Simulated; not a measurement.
# Calculated records

```cif
data_re
_symmetry_space_group_name_H-M 'P 1'
_symmetry_Int_Tables_number 1
_cell_length_a 2.7600
_cell_length_b 2.7600
_cell_length_c 31.3722
_cell_angle_alpha 90.000
_cell_angle_beta 90.000
_cell_angle_gamma 60.000
_cell_volume 206.96
loop_
_atom_site_label
_atom_site_type_symbol
_atom_site_fract_x
_atom_site_fract_y
_atom_site_fract_z
_atom_site_occupancy
Re1 Re 0.00000 0.00000 0.28688 1
Re2 Re 0.66667 0.66667 0.35792 1
Re3 Re 0.00000 0.00000 0.42896 1
Re4 Re 0.66667 0.66667 0.50000 1
Re5 Re 0.00000 0.00000 0.57104 1
Re6 Re 0.66667 0.66667 0.64208 1
Re7 Re 0.00000 0.00000 0.71312 1
_calc_subject 'Work function of Re(0001): what the settings cost and change'
_calc_method 'plane-wave DFT, PBE, built-in PAW (and 8 further levels or steps)'
_calc_program 'unnamed code'
_calc_settings_of_one_run 'metal Re, face 0001, setting PBE, built-in PAW (420 eV)'
_calc_cost '11 runs, 15 min in all on 4 threads of AMD EPYC 7R43, shared host (the runs of this entry)'
_calc_notes 'The program’s warnings: xc potential rough in thin density. The ladder’s slabs use the tabulated experimental lattice constant (two decimals; a low-temperature value for the alkali metals).'
_calc_work_function_pbe_dft_paw_420_ev '5.030 eV'
_calc_work_function_lda_dft_paw_420_ev '5.332 eV'
_calc_work_function_rpbe_dft_paw_420_ev '4.886 eV'
_calc_work_function_r2scan_dft_paw_500_ev '5.095 eV'
_calc_work_function_lda_norm_conserving_980_ev '5.336 eV'
_calc_work_function_pbe_all_layers_relaxed '4.936 eV'
_calc_work_function_pbe_with_spin_orbit_coupling_420_ev '5.070 eV'
```

[Logs are printed without paths, hosts, clocks, repeated set-up lines and the standing remarks that a program may print on its own settings, such as how far it seeks lower states.]

[Hosts, paths, dates, database ids (printed as entryN), source tags and the programs' standing remarks are cut or masked in the printed files.]

[Maps of the electrostatic potential energy from the program leave out the sawtooth potential of an applied field or a dipole correction, so their vacuum need not be flat; planar profiles and work functions include it.]
